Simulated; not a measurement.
Records of electronic-structure calculations.

```cif
data_snbr2
_symmetry_space_group_name_H-M 'P 1'
_symmetry_Int_Tables_number 1
_cell_length_a 4.3080
_cell_length_b 4.3080
_cell_length_c 27.7574
_cell_angle_alpha 90.000
_cell_angle_beta 90.000
_cell_angle_gamma 120.000
_cell_volume 446.13
loop_
_atom_site_label
_atom_site_type_symbol
_atom_site_fract_x
_atom_site_fract_y
_atom_site_fract_z
_atom_site_occupancy
Br1 Br 0.66667 0.33333 0.32424 1
Sn2 Sn 0.00000 0.00000 0.38520 1
Br3 Br 0.33333 0.66667 0.44597 1
Br4 Br 0.66667 0.33333 0.55403 1
Sn5 Sn 0.00000 0.00000 0.61480 1
Br6 Br 0.33333 0.66667 0.67576 1
_calc_subject '1T-SnBr2 bilayer (AA) in a perpendicular field'
_calc_method 'plane-wave DFT, PBE-D3(BJ), built-in PAW (and 4 further levels or steps)'
_calc_program 'unnamed code'
_calc_settings_of_one_run 'cutoff 420 eV, 18×18×1 k-mesh, smearing width 0.05 eV, 2 layers, stack 1T-SnBr2 bilayer (AA), PAW set soft 2'
_calc_cost '12 runs, 7.6 min in all on 4 threads of Intel Xeon Platinum 8488C (Sapphire Rapids), shared host (the runs of this entry)'
_calc_notes 'The program’s warnings: xc potential rough in thin density. Semilocal functionals give gaps that are too small, and excitons are not included. The field series itself is without spin-orbit coupling.'
_calc_gap_without_field '2.07 eV'
_calc_ionisation_energy_upper_face '6.35 eV'
_calc_electron_affinity_upper_face '4.28 eV'
_calc_equivalent_conductor_thickness_atoms_held '9.69 Å'
_calc_equivalent_conductor_thickness_atoms_relaxed '10.3 Å'
```

[Logs are printed without paths, hosts, clocks, repeated set-up lines and the standing remarks that a program may print on its own settings, such as how far it seeks lower states.]

[Hosts, paths, dates, database ids (printed as entryN), source tags and the programs' standing remarks are cut or masked in the printed files.]

[Maps of the electrostatic potential energy from the program leave out the sawtooth potential of an applied field or a dipole correction, so their vacuum need not be flat; planar profiles and work functions include it.]
